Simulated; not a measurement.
## Mo2NO2 MXene bilayer, AA: dipole of the cell against applied field, fitted and tested on a withheld row

System: Mo2NO2 MXene bilayer, AA, 4 O, 4 Mo and 2 N in the cell. Cell as run: a = 3.142, b = 3.142, c = 28.620 Å, angles 90.0, 90.0, 120.0°, 10 atoms. From the study “Mo2NO2 MXene bilayer (AA) in a perpendicular field”.

Method: plane-wave DFT, PBE-D4, built-in PAW; response to a field along the normal, atoms held. The program's warnings: xc potential rough in thin density. There is no gap over 0.03 eV, with or without the field. The first relaxation ran with spin and lost its moment, and the later runs have none; other magnetic states were not tried. Spin-orbit coupling is left out, which matters for the bands of elements this heavy.

Results; the value marked ? is withheld:

| applied field (V/Å) | dipole of the cell (e·Å) |
| --- | --- |
| -0.25 | -0.1372 |
| -0.03 | -0.0165 |
| 0 | 0.0000 |
| 0.03 | 0.0165 |
| 0.15 | ? |
| 0.25 | 0.1372 |

Q: Fit the rows given and predict the dipole of the cell at applied field = 0.15 V/Å.

**Law.** In a weak field the induced dipole is proportional to the field, so the points should lie on a straight line whose intercept is the permanent dipole. In symbols, p = c0 + c1 F, with dipole of the cell in e·Å.

**Fit.** Least squares on 5 rows: the means are 0 for F and 0 for the value; the sums about the means are Sxx = 0.1268 and Sxy = 0.06959. So c1 = Sxy/Sxx = 0.548817 and c0 = 0 − c1 × 0 = 0.

```
applied field (V/Å)  computed       fit  computed − fit
              -0.25   -0.1372  -0.13720         0.00000
              -0.03   -0.0165  -0.01646        -0.00004
                  0    0.0000   0.00000         0.00000
               0.03    0.0165   0.01646         0.00004
               0.25    0.1372   0.13720         0.00000
```

The slope, 0.549 e Å²/V, is the response of the cell; times 14.40 eV Å it is a polarisability volume α of 7.9 Å³. Over the cell's area of 8.549 Å², 4πα/A = 11.6 Å, which in a slab model is d (1 − 1/ε).

**Prediction.** At applied field = 0.15 V/Å the law predicts 0.08232 e·Å. The computed value is 0.0823 e·Å, within one unit of its last digit of the prediction. The row lies between fitted rows, so this is an interpolation. The miss is of the size of the rounding of the printed values.

Measured cost of this study's runs, whether or not they are used above (PBE-D4, Mo2NO2, 10 atoms, k-mesh 18×18×1, cutoff 420 eV), all on 4 threads of Intel Xeon Platinum 8488C (Sapphire Rapids), shared host:

| run | runs | wall time |
| --- | --- | --- |
| SCF, bands and DOS | 2 | 36 to 40 s each |
| SCF and bands | 4 | 22 to 23 s each |

[Logs are printed without paths, hosts, clocks, repeated set-up lines and the standing remarks that a program may print on its own settings, such as how far it seeks lower states.]

[Hosts, paths, dates, database ids (printed as entryN), source tags and the programs' standing remarks are cut or masked in the printed files.]

[Maps of the electrostatic potential energy from the program leave out the sawtooth potential of an applied field or a dipole correction, so their vacuum need not be flat; planar profiles and work functions include it.]
